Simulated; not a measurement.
## NaF (001) on HfC(001): work function and capacitance

Wanted: Δφ, ε and EOT of NaF (001) on HfC(001).

Main program and level: unnamed code; plane-wave DFT, PBEsol, built-in PAW, in the first sound run; inputs show where later runs differ.

## Step 1: Starting point

The cell holds 8 atoms: 4 Hf and 4 C. Cell: a = 3.274 Å, b = 3.274 Å, c = 24.972 Å, α = 90.0°, β = 90.0°, γ = 90.0°. Vacuum lies along c.

## Step 2: The bare metal

The metal alone, strained to the film's lattice, gives the work function from which the change is counted. The dipole correction removes the false field that a one-sided slab makes across the periodic vacuum, so each face gets a flat vacuum level of its own.

input.yaml

```yaml
crystal:
  lattice:
    - [3.2739044, 0.0, 0.0]
    - [0.0, 3.2739044, 0.0]
    - [0.0, 0.0, 24.9720233095]
  atoms:
    - { symbol: Hf, position: [0.5, 0.5, 0.3604033157] }
    - { symbol: C, position: [0.0, 0.0, 0.3604033157] }
    - { symbol: Hf, position: [0.0, 0.0, 0.4534677719] }
    - { symbol: C, position: [0.5, 0.5, 0.4534677719] }
    - { symbol: Hf, position: [0.5, 0.5, 0.5465322281] }
    - { symbol: C, position: [0.0, 0.0, 0.5465322281] }
    - { symbol: Hf, position: [0.0, 0.0, 0.6395966843] }
    - { symbol: C, position: [0.5, 0.5, 0.6395966843] }
kpoints:
  mp_grid: { grid: [10, 10, 1] }
hamiltonian:
  xc: pbesol
scf:
  occupations: { method: fermi_dirac, width: 0.1 }
  convergence: { dr2_threshold: 1.0e-09 }
efield:
  axis: 3
  dipole_correction: true
  ramp_position: 0.97
  ramp_width: 0.06
relax:
  f_tol: 0.005
  max_steps: 90
  constraints: [{ sites: [0, 1, 2, 3] }]
output:
  write_potential: true
  write_density: true
  volumetric_format: npy
```

Launch:

```
$ dft run input.yaml --threads 4 --pin off --max-ram 12288MiB --backend cpu --events-out ev --progress --plain --runs-dir out
```

Numbers of over 12 decimals in the logs are rounded to 6 here.

The log of the run:

```text
Engine: dft, aarch64-unknown-linux-gnu
Pseudopotentials: kind: paw
Pseudopotential: Hf, paw, valence charge 26, recommended cutoff 420 eV (normal), Hf.paw
Pseudopotential: C, paw, valence charge 4, recommended cutoff 420 eV (normal), C.paw
Functional definition: PBEsol
  exchange = pbesol_x
  correlation = pbesol_c
Crystal: 8 atoms, lattice volume = 267.661 Å³
Basis set: ecut = 420 eV, 5315 PW (Γ), exchange–correlation on 48×48×360 points (8 copies of the dense FFT grid, shifted against one another)
Bands: 72, of which v1, the nominal top of the filled ones, is band 60 counted from 1 (59 counted from 0)
Symmetry: 8 space group operations
k-points: 21 of 100
Non-local potential: Hf, projectors of the file, l = 0: 3, l = 1: 2, l = 2: 2, l = 3: 3
Non-local potential: C, projectors of the file, l = 0: 2, l = 1: 2, l = 2: 1
PAW form: soft (Blöchl's): semilocal exchange-correlation on the pseudo side does not see the compensation charge
PAW frozen core: Hf, regenerated for the run's functional, and the local potential with it (the file was generated under x = pbe(κ = 0.804, μ = 0.219515), c = pbe(β = 0.066725))
PAW frozen core: C, regenerated for the run's functional, and the local potential with it (the file was generated under x = pbe(κ = 0.804, μ = 0.219515), c = pbe(β = 0.066725))
PAW one-centre angular grid: Hf, 590 points (default); XC on 64 Gauss nodes
PAW one-centre angular grid: C, 110 points (default); XC on 64 Gauss nodes
Initial density: superposition of atomic densities (neutral atoms: chi_scale 0, normalization atom), corrected by the library's trained network
Initial wavefunctions: pseudopotential atomic-orbital guess
Functional: x = pbesol(κ = 0.804, μ = 0.123457), c = pbesol(β = 0.046)
SCF iter   1: F=—  HF=-63384.009819 eV  |F-HF|=—  |Δ(HF+E_count)|=         —  Δρ=5.45e-3  dr2=1.00e-1  ethr=1.77e-3  p=0.000 e·Å  D=6.77e-14 V/Å  ΔV_dip=-0.00 eV  dr2_dipole=4.25e-8  V_vac-E_F(+/−)=3.73/3.73 eV  ⟨swp⟩=5.7  Hψ=5183  notcnv=0  defer=12
efield: sawtooth ramp at fractional position 0.9700 (set: `efield.ramp_position`, or a place that a band, a saddle search or an elastic batch's reference lends), width 0.0600; the density the first Hamiltonian is built on has a dipole p = 0.000 e·Å; the dipole correction subtracts the counter field D = 6.77e-14 V/Å, which shifts the + side's vacuum level by -0.00 eV against the − side's; the planar-averaged density in the ramp window peaks in size at 3.7e-6 e/Å³
preconditioner: auto → LDOS  [metal: Δε(μ)=0.174 eV  Ē_g=16.812 eV  σ=0.100 eV  W_gap=0.39  n_scr=62 (ndim 8)  ℏωp=24.0 eV  f_vac=0.581  D(μ)=1.20/eV (n_scr^D=6)  β→1.0]
SCF iter   2: F=—  HF=-63384.007432 eV  |F-HF|=—  |Δ(HF+E_count)|=   2.39e-3  Δρ=5.48e-3  dr2=1.07e-1  ethr=8.36e-5  p=-0.000 e·Å  D=-1.13e-5 V/Å  ΔV_dip=0.00 eV  dr2_dipole=1.43e-7  V_vac-E_F(+/−)=3.78/3.78 eV  ⟨swp⟩=3.0  Hψ=3486  notcnv=0  defer=64
SCF iter   3: F=—  HF=-63383.982744 eV  |F-HF|=—  |Δ(HF+E_count)|=   2.47e-2  Δρ=9.21e-4  dr2=6.72e-3  ethr=8.36e-5  p=-0.000 e·Å  D=-1.01e-5 V/Å  ΔV_dip=0.00 eV  dr2_dipole=1.34e-8  V_vac-E_F(+/−)=3.69/3.69 eV  ⟨swp⟩=2.0  Hψ=2099  notcnv=0  defer=64
SCF iter   4: F=—  HF=-63383.981985 eV  |F-HF|=—  |Δ(HF+E_count)|=   7.59e-4  Δρ=1.11e-4  dr2=4.22e-5  ethr=5.60e-6  p=0.000 e·Å  D=1.92e-7 V/Å  ΔV_dip=-0.00 eV  dr2_dipole=6.21e-10  V_vac-E_F(+/−)=3.71/3.71 eV  ⟨swp⟩=2.0  Hψ=1863  notcnv=0  defer=64
SCF iter   5: F=—  HF=-63383.981964 eV  |F-HF|=—  |Δ(HF+E_count)|=   2.09e-5  Δρ=4.35e-5  dr2=6.06e-6  ethr=3.52e-8  p=-0.000 e·Å  D=-6.07e-7 V/Å  ΔV_dip=0.00 eV  dr2_dipole=1.05e-12  V_vac-E_F(+/−)=3.70/3.70 eV  ⟨swp⟩=2.4  Hψ=2994  notcnv=0  defer=64
SCF iter   6: F=—  HF=-63383.982027 eV  |F-HF|=—  |Δ(HF+E_count)|=   6.26e-5  Δρ=4.12e-5  dr2=9.12e-6  ethr=5.05e-9  p=0.000 e·Å  D=1.56e-6 V/Å  ΔV_dip=-0.00 eV  dr2_dipole=2.49e-11  V_vac-E_F(+/−)=3.70/3.70 eV  ⟨swp⟩=3.1  Hψ=3291  notcnv=0  defer=47
SCF iter   7: F=—  HF=-63383.982022 eV  |F-HF|=—  |Δ(HF+E_count)|=   4.94e-6  Δρ=6.48e-6  dr2=8.70e-8  ethr=5.05e-9  p=0.000 e·Å  D=9.16e-8 V/Å  ΔV_dip=-0.00 eV  dr2_dipole=1.23e-12  V_vac-E_F(+/−)=3.70/3.70 eV  ⟨swp⟩=2.1  Hψ=2676  notcnv=0  defer=47
SCF iter   8: F=—  HF=-63383.982022 eV  |F-HF|=—  |Δ(HF+E_count)|=   1.04e-8  Δρ=3.64e-6  dr2=4.50e-8  ethr=7.25e-11  p=0.000 e·Å  D=7.61e-8 V/Å  ΔV_dip=-0.00 eV  dr2_dipole=6.19e-13  V_vac-E_F(+/−)=3.70/3.70 eV  ⟨swp⟩=3.3  Hψ=3853  notcnv=0  defer=47
SCF iter   9: F=—  HF=-63383.982022 eV  |F-HF|=—  |Δ(HF+E_count)|=   2.77e-8  Δρ=6.81e-7  dr2=1.19e-9  ethr=3.75e-11  p=0.000 e·Å  D=2.57e-8 V/Å  ΔV_dip=-0.00 eV  dr2_dipole=6.86e-14  V_vac-E_F(+/−)=3.70/3.70 eV  ⟨swp⟩=2.0  Hψ=2713  notcnv=0  defer=47
SCF iter  10: F=-63383.982022 eV  HF=-63383.982022 eV  |F-HF|=1.89e-10  |Δ(HF+E_count)|=   3.04e-9  Δρ=1.95e-7  dr2=8.70e-11  ethr=1.00e-12  p=-0.000 e·Å  D=-2.31e-10 V/Å  ΔV_dip=0.00 eV  dr2_dipole=1.80e-15  V_vac-E_F(+/−)=3.70/3.70 eV  ⟨swp⟩=10.1  Hψ=11765  notcnv=0
SCF 1 converged in 10 iterations: F = -63383.982022 eV  dr2 = 8.70e-11
  greatest PAW one-centre occupation: 0.998 electrons in one spin orbital (limit 2), on the Hf atom at site 6 (counted from 0), in its partial waves of l = 3
relax step   1: F+E_penalty+E_count = -63383.98202164 eV  Δ(F+E_penalty+E_count) = +0.000e0 eV  max|allowed force component| = 1.493e0 eV/Å  Δτ_max = 0.0000 Å  (10 SCF iters, accepted)
Initial density: handed on by an earlier stage of this run
Initial wavefunctions: those handed on with the density
iter 1 solved again at ethr=2.24e-4 eV; its pass at ethr=3.10e-3 eV (dr2=2.68e-1 eV) is discarded
SCF iter   1: F=—  HF=-63384.033057 eV  |F-HF|=—  |Δ(HF+E_count)|=         —  Δρ=8.04e-3  dr2=2.69e-1  ethr=2.24e-4  p=0.000 e·Å  D=1.43e-9 V/Å  ΔV_dip=-0.00 eV  dr2_dipole=3.81e-2  V_vac-E_F(+/−)=3.81/3.81 eV  ⟨swp⟩=1.9  Hψ=5269  notcnv=0  defer=57
efield: sawtooth ramp at fractional position 0.9700 (set: `efield.ramp_position`, or a place that a band, a saddle search or an elastic batch's reference lends), width 0.0600; the density the first Hamiltonian is built on has a dipole p = 0.000 e·Å; the dipole correction subtracts the counter field D = 1.43e-9 V/Å, which shifts the + side's vacuum level by -0.00 eV against the − side's; the planar-averaged density in the ramp window peaks in size at 3.7e-8 e/Å³
preconditioner: auto → LDOS  [metal: Δε(μ)=0.153 eV  Ē_g=16.929 eV  σ=0.100 eV  W_gap=0.34  n_scr=62 (ndim 8)  ℏωp=24.0 eV  f_vac=0.589  D(μ)=1.22/eV (n_scr^D=6)  β→1.0]
[...]
SCF iter   6: F=—  HF=-63384.080424 eV  |F-HF|=—  |Δ(HF+E_count)|=   6.56e-5  Δρ=8.28e-6  dr2=1.98e-7  ethr=3.55e-9  p=-0.021 e·Å  D=-1.41e-2 V/Å  ΔV_dip=0.35 eV  dr2_dipole=9.27e-10  V_vac-E_F(+/−)=4.08/3.72 eV  ⟨swp⟩=3.3  Hψ=3218  notcnv=0  defer=64
SCF iter   7: F=—  HF=-63384.080424 eV  |F-HF|=—  |Δ(HF+E_count)|=   1.47e-7  Δρ=2.74e-6  dr2=2.96e-8  ethr=1.65e-10  p=-0.021 e·Å  D=-1.42e-2 V/Å  ΔV_dip=0.35 eV  dr2_dipole=2.04e-9  V_vac-E_F(+/−)=4.08/3.72 eV  ⟨swp⟩=2.5  Hψ=2743  notcnv=0  defer=64
SCF iter   8: F=—  HF=-63384.080424 eV  |F-HF|=—  |Δ(HF+E_count)|=   3.46e-8  Δρ=9.72e-7  dr2=2.68e-9  ethr=2.47e-11  p=-0.021 e·Å  D=-1.42e-2 V/Å  ΔV_dip=0.35 eV  dr2_dipole=3.27e-12  V_vac-E_F(+/−)=4.08/3.72 eV  ⟨swp⟩=2.6  Hψ=2737  notcnv=0  defer=64
SCF iter   9: F=-63384.080424 eV  HF=-63384.080424 eV  |F-HF|=5.97e-10  |Δ(HF+E_count)|=   8.00e-9  Δρ=2.71e-7  dr2=2.35e-10  ethr=1.00e-12  p=-0.021 e·Å  D=-1.42e-2 V/Å  ΔV_dip=0.35 eV  dr2_dipole=3.82e-12  V_vac-E_F(+/−)=4.08/3.72 eV  ⟨swp⟩=10.3  Hψ=12160  notcnv=0
SCF 3 converged in 9 iterations: F = -63384.080424 eV  dr2 = 2.35e-10
relax step   3: F+E_penalty+E_count = -63384.08042377 eV  Δ(F+E_penalty+E_count) = -7.221e-2 eV  max|allowed force component| = 1.850e-2 eV/Å  Δτ_max = 0.0527 Å  (9 SCF iters, accepted)
[...]
relax step   4: F+E_penalty+E_count = -63384.08047138 eV  Δ(F+E_penalty+E_count) = -4.761e-5 eV  max|allowed force component| = 5.177e-3 eV/Å  Δτ_max = 0.0032 Å  (7 SCF iters, accepted)
SCF iter   1: F=—  HF=-63384.080454 eV  |F-HF|=—  |Δ(HF+E_count)|=         —  Δρ=4.24e-5  dr2=1.31e-5  ethr=7.52e-8  p=-0.021 e·Å  D=-1.41e-2 V/Å  ΔV_dip=0.35 eV  dr2_dipole=1.71e-8  V_vac-E_F(+/−)=4.08/3.72 eV  ⟨swp⟩=2.0  Hψ=2197  notcnv=0  defer=65
efield: sawtooth ramp at fractional position 0.9700 (set: `efield.ramp_position`, or a place that a band, a saddle search or an elastic batch's reference lends), width 0.0600; the density the first Hamiltonian is built on has a dipole p = -0.021 e·Å; the dipole correction subtracts the counter field D = -1.41e-2 V/Å, which shifts the + side's vacuum level by +0.35 eV against the − side's; the planar-averaged density in the ramp window peaks in size at 5.5e-8 e/Å³
preconditioner: auto → LDOS  [metal: Δε(μ)=0.123 eV  Ē_g=16.883 eV  σ=0.100 eV  W_gap=0.29  n_scr=62 (ndim 8)  ℏωp=24.0 eV  f_vac=0.587  D(μ)=1.14/eV (n_scr^D=6)  β→1.0]
SCF iter   2: F=—  HF=-63384.080416 eV  |F-HF|=—  |Δ(HF+E_count)|=   3.77e-5  Δρ=4.35e-5  dr2=2.45e-5  ethr=1.09e-8  p=-0.021 e·Å  D=-1.39e-2 V/Å  ΔV_dip=0.35 eV  dr2_dipole=2.67e-7  V_vac-E_F(+/−)=4.07/3.72 eV  ⟨swp⟩=2.8  Hψ=2962  notcnv=0  defer=65
SCF iter   3: F=—  HF=-63384.080399 eV  |F-HF|=—  |Δ(HF+E_count)|=   1.74e-5  Δρ=1.23e-5  dr2=7.66e-7  ethr=1.09e-8  p=-0.021 e·Å  D=-1.41e-2 V/Å  ΔV_dip=0.35 eV  dr2_dipole=3.91e-8  V_vac-E_F(+/−)=4.08/3.72 eV  ⟨swp⟩=2.2  Hψ=2611  notcnv=0  defer=65
SCF iter   4: F=—  HF=-63384.080474 eV  |F-HF|=—  |Δ(HF+E_count)|=   7.56e-5  Δρ=1.38e-6  dr2=8.89e-9  ethr=6.38e-10  p=-0.021 e·Å  D=-1.41e-2 V/Å  ΔV_dip=0.35 eV  dr2_dipole=1.03e-11  V_vac-E_F(+/−)=4.08/3.72 eV  ⟨swp⟩=2.2  Hψ=2627  notcnv=0  defer=65
SCF iter   5: F=—  HF=-63384.080474 eV  |F-HF|=—  |Δ(HF+E_count)|=   7.36e-9  Δρ=9.91e-7  dr2=5.55e-9  ethr=1.00e-12  p=-0.021 e·Å  D=-1.41e-2 V/Å  ΔV_dip=0.35 eV  dr2_dipole=5.31e-11  V_vac-E_F(+/−)=4.07/3.72 eV  ⟨swp⟩=11.3  Hψ=13131  notcnv=0
SCF iter   6: F=—  HF=-63384.080474 eV  |F-HF|=—  |Δ(HF+E_count)|=  3.13e-10  Δρ=4.50e-7  dr2=1.09e-9  ethr=4.63e-12  p=-0.021 e·Å  D=-1.41e-2 V/Å  ΔV_dip=0.35 eV  dr2_dipole=1.30e-11  V_vac-E_F(+/−)=4.07/3.72 eV  ⟨swp⟩=2.0  Hψ=1668  notcnv=0  defer=65
SCF iter   7: F=-63384.080474 eV  HF=-63384.080474 eV  |F-HF|=8.00e-11  |Δ(HF+E_count)|=  8.73e-11  Δρ=1.29e-7  dr2=9.93e-11  ethr=1.00e-12  p=-0.021 e·Å  D=-1.41e-2 V/Å  ΔV_dip=0.35 eV  dr2_dipole=3.03e-12  V_vac-E_F(+/−)=4.07/3.72 eV  ⟨swp⟩=8.9  Hψ=10245  notcnv=0
SCF 5 converged in 7 iterations: F = -63384.080474 eV  dr2 = 9.93e-11
relax step   5: F+E_penalty+E_count = -63384.08047425 eV  Δ(F+E_penalty+E_count) = -2.870e-6 eV  max|allowed force component| = 7.268e-4 eV/Å  Δτ_max = 0.0008 Å  (7 SCF iters, accepted)
NSCF: frozen V_eff on 21 k-points
the band table was solved once a step of the walk had ended and its energy, with any forces and stress, was formed, with the checks that follow a solve (7799 applications of the Hamiltonian). They found nothing against the state; the energy, forces and stress were not computed again (output.eigenvalues in the input reference)
WARN: The output density's exchange-correlation potential varies sharply where the density is thin. Do not read a vacuum level from v_tot or v_xc, or from such a field of the output density. On a cell that repeats whose density bears no net charge and no dipole along the vacuum's axis use v_es (v_loc + v_h of the components); under efield.dipole_correction with no amplitude use v_es + v_field, which holds any externa [...]
SCF converged after 7 iterations
Free energy (F): -63384.080474 eV
Harris-Foulkes:  -63384.080474 eV  (|F-HF|=8.00e-11)
Internal energy: -63384.040870 eV  (E = F + TS)
E sigma→0 (E₀):  -63384.060672 eV
Entropy (-TS):   -0.039604 eV (-4.950 meV/atom)
Fermi energy:    5.095579 eV
Dipole field:    D = -0.014081 V/Å  (p = -0.020828 e·Å, saw-weighted, corrected)
Work function:   Φ+ = 4.0750 eV   Φ− = 3.7233 eV
Levels:          The Fermi level and band energies are counted from a zero that moves with the ramp; work functions are not
--- Per-component energies (eV) ---
  E_band       = -1352.784121
  E_kinetic    = 2039.655512
  E_local      = -229324.602597  (includes V_loc(G=0)·N_el)
  E_nonlocal   = -4845.567677
  E_hartree    = 113212.591085
  E_xc         = -1381.311572
  E_vxc        = -1301.027991  (∫ρ·V_xc dr)
  E_paw        = -27608.585772  (= ΣΔE_a)
  E_vpaw       = 5653.655603  (= ΣTr[D̂ρ^β])
  E_aug_tail   = 0.000022  (compensation charges beyond the density's cutoff)
  E_efield     = 0.000147  (sawtooth field / dipole correction)
  E_vefield    = -0.079897  (∫n·V_field dr)
  E_ewald      = 84518.691213
  E_core_change = 5.088768  (= ΣΔE_core)
  E_smearing   = -0.039604  (= −TS)
  E_closure    = -0.000000  (closes the sum)
  Σ components = -63384.080474   (vs F -63384.080474, Δ=0.00e0)
--- Forces (eV/Å), atoms counted from 1 ---
  atom   1  Hf     0.00000000     0.00000000     1.48800087
  atom   2  C     -0.00000000     0.00000000    -0.55740348
  atom   3  Hf     0.00000000     0.00000000    -0.16330992
  atom   4  C      0.00000000     0.00000000    -0.76656766
  atom   5  Hf    -0.00000000     0.00000000    -0.00020925
  atom   6  C      0.00000000     0.00000000    -0.00072676
  atom   7  Hf     0.00000000     0.00000000     0.00004226
  atom   8  C     -0.00000000     0.00000000     0.00016802
  max |Σ_I F_I| component: 5.91e-6 eV/Å
--- Band table (eV; the first three rows and the last of 21) ---
  k-point 0: bands = [... 56 lower, 4.8411, 4.8411, 5.1927, 5.4541, 5.4541, 6.1168, 6.1168, 6.1353, ... 8 higher]
  k-point 1: bands = [... 56 lower, 4.4243, 4.7976, 5.0342, 5.3349, 5.4181, 5.7103, 6.1537, 6.8076, ... 8 higher]
  k-point 2: bands = [... 56 lower, 3.6154, 3.7947, 4.1600, 4.3516, 6.1745, 6.6289, 6.7566, 7.1201, ... 8 higher]
  k-point 20: bands = [... 56 lower, 4.3916, 4.3916, 4.8393, 4.8393, 4.9014, 5.0698, 6.9741, 6.9741, ... 8 higher]
--- Relaxed structure (5 steps of the walk, 5 accepted, 0 SCFs on fresh bases) ---
  F+E_penalty+E_count = -63384.08047425 eV   max|allowed force component| = 7.268e-4 eV/Å
  atoms:
    - { symbol: Hf, position: [0.5, 0.5, 0.3604033157] }
    - { symbol: C, position: [0.0, 0.0, 0.3604033157] }
    - { symbol: Hf, position: [0.0, 0.0, 0.4534677719] }
    - { symbol: C, position: [0.5, 0.5, 0.4534677719] }
    - { symbol: Hf, position: [0.5, 0.5, 0.544223] }
    - { symbol: C, position: [0, 0.0, 0.545295] }
    - { symbol: Hf, position: [0, 0.0, 0.633685] }
    - { symbol: C, position: [0.5, 0.5, 0.637258] }
```

It took 52 s on 4 threads of Arm Neoverse V2, shared host; peak memory 0.87 GiB.

Step by step:

```tsv
step	energy less that of the first step (eV)	largest force component (eV/Å)
1	0.0000	1.4928
2	-0.0262	1.4598
3	-0.0984	0.0185
4	-0.0984	0.0052
5	-0.0985	0.0007
```

Forces are held to the 8 operations that the run works with; a distortion that breaks them can't arise in this run.

The atoms that moved most (Å):

```tsv
atom	dx	dy	dz	length
Hf7	0.000	0.000	-0.148	0.148
C8	0.000	0.000	-0.058	0.058
Hf5	0.000	0.000	-0.058	0.058
C6	0.000	0.000	-0.031	0.031
```

The relaxed structure:

```cif
data_structure
_symmetry_space_group_name_H-M 'P 1'
_symmetry_Int_Tables_number 1
_cell_length_a 3.2739
_cell_length_b 3.2739
_cell_length_c 24.9720
_cell_angle_alpha 90.000
_cell_angle_beta 90.000
_cell_angle_gamma 90.000
_cell_volume 267.66
loop_
_atom_site_label
_atom_site_type_symbol
_atom_site_fract_x
_atom_site_fract_y
_atom_site_fract_z
_atom_site_occupancy
Hf1 Hf 0.50000 0.50000 0.36040 1
C2 C 0.00000 0.00000 0.36040 1
Hf3 Hf 0.00000 0.00000 0.45347 1
C4 C 0.50000 0.50000 0.45347 1
Hf5 Hf 0.50000 0.50000 0.54422 1
C6 C 0.00000 0.00000 0.54529 1
Hf7 Hf 0.00000 0.00000 0.63369 1
C8 C 0.50000 0.50000 0.63726 1
```

Numbers from this step:

| Quantity | Value |
| --- | --- |
| energy at zero smearing | -63384.0607 eV |
| work function, upper face | 4.075 eV |
| work function, lower face | 3.723 eV |
| dipole along the normal | -0.02083 e·Å |
| step between the vacuum levels | 0.3516 eV |

Running mean over 2.324 and then 2.315 Å of the planar mean; the ramp of the sawtooth is left out. Electron's electrostatic potential energy less the Fermi level against z:

```tsv
z (Å)	electron's electrostatic potential energy less the Fermi level (eV)
3.5	3.72
4.0	3.72
4.5	3.72
5.0	3.70
5.5	3.64
6.0	3.44
6.5	2.78
7.0	1.28
7.5	-0.964
8.0	-3.45
8.5	-5.75
9.0	-7.45
9.5	-8.26
10.0	-8.48
10.5	-8.54
11.0	-8.62
11.5	-8.72
12.0	-8.79
12.5	-8.81
13.0	-8.82
13.5	-8.84
14.0	-8.84
14.5	-8.80
15.0	-8.68
15.5	-8.21
16.0	-6.98
16.5	-4.91
17.0	-2.41
17.5	0.0842
18.0	2.17
18.5	3.42
19.0	3.89
19.5	4.02
20.0	4.06
20.5	4.07
21.0	4.07
21.5	4.07
```

The relaxation took 5 steps and lowered the energy by 0.098 eV; the largest force on the free atoms ends at 7.3e-4 eV/Å.

The work function of the upper face is 4.07 eV.

[end of part 1 of 6]

[Logs are printed without paths, hosts, clocks, repeated set-up lines and the standing remarks that a program may print on its own settings, such as how far it seeks lower states.]

[Hosts, paths, dates, database ids (printed as entryN), source tags and the programs' standing remarks are cut or masked in the printed files.]

[Maps of the electrostatic potential energy from the program leave out the sawtooth potential of an applied field or a dipole correction, so their vacuum need not be flat; planar profiles and work functions include it.]
